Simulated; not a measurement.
# Is the response still linear at 0.35 V/Å? 1T-HfSSe bilayer, AA

The dipole of a slab grows in proportion to a weak field along its normal. Does the weak-field slope carry to a strong field?

Set-up. Plane waves with PAW datasets (the program's set soft_2), PBE-D3(BJ); atoms held at their relaxed places, 18 Å of vacuum, dipole correction, cell area 11.65 Å², 18×18 k-points, smearing 0.02585 eV. Without field the slab has a gap of 0.64 eV.

```tsv
run	field (V/Å)	dipole (e·Å)
run 1	−0.10	−0.06489
run 2	0.00	−0.00056
run 3	0.10	0.06379
run 4	0.35	?
```

Q: Estimate the withheld value from the rows shown.

A least-squares line through the 3 rows shown has slope 0.643400 and intercept −0.000553; no row lies more than 0.00001 e·Å off it. A perfect conductor with that slope would be 180.95 × 0.64340 / 11.65 = 9.99 Å thick. At 0.35 it gives 0.643400 × 0.35 + (−0.000553) = 0.22464 e·Å, beyond the rows fitted. Rounding and scatter of the rows alone allow about ±0.00002 e·Å there.

The run itself gives 0.22493 e·Å: a miss of +0.00029 e·Å. That is under 1 % of the induced dipole, so the response is still linear.

**Limits.** Ions are held, so this is the electronic response. Of the series that stay linear within 1 %, this collection keeps about one in seven, and it keeps all that bend. Spin-orbit coupling is left out, which changes the bands of elements this heavy.

Measured cost of this study's runs, whether or not they are used above (HfSeS, 6 atoms, cutoff 420 eV), all on 4 threads of AMD EPYC 9R14 (Zen 4), shared host:

| run | level | k-mesh | runs | wall time |
| --- | --- | --- | --- | --- |
| cell relaxation | PBE-D3(BJ) | 12×12×1 | 1 | 89 s |
| SCF, bands and DOS | PBE-D3(BJ) | 18×18×1 | 2 | 32 to 40 s each |
| SCF and bands | PBE-D3(BJ) | 18×18×1 | 4 | 21 to 25 s each |
| SCF and bands | PBE, spin-orbit | 12×12×1 | 2 | 93 to 97 s each |

[Logs are printed without paths, hosts, clocks, repeated set-up lines and the standing remarks that a program may print on its own settings, such as how far it seeks lower states.]
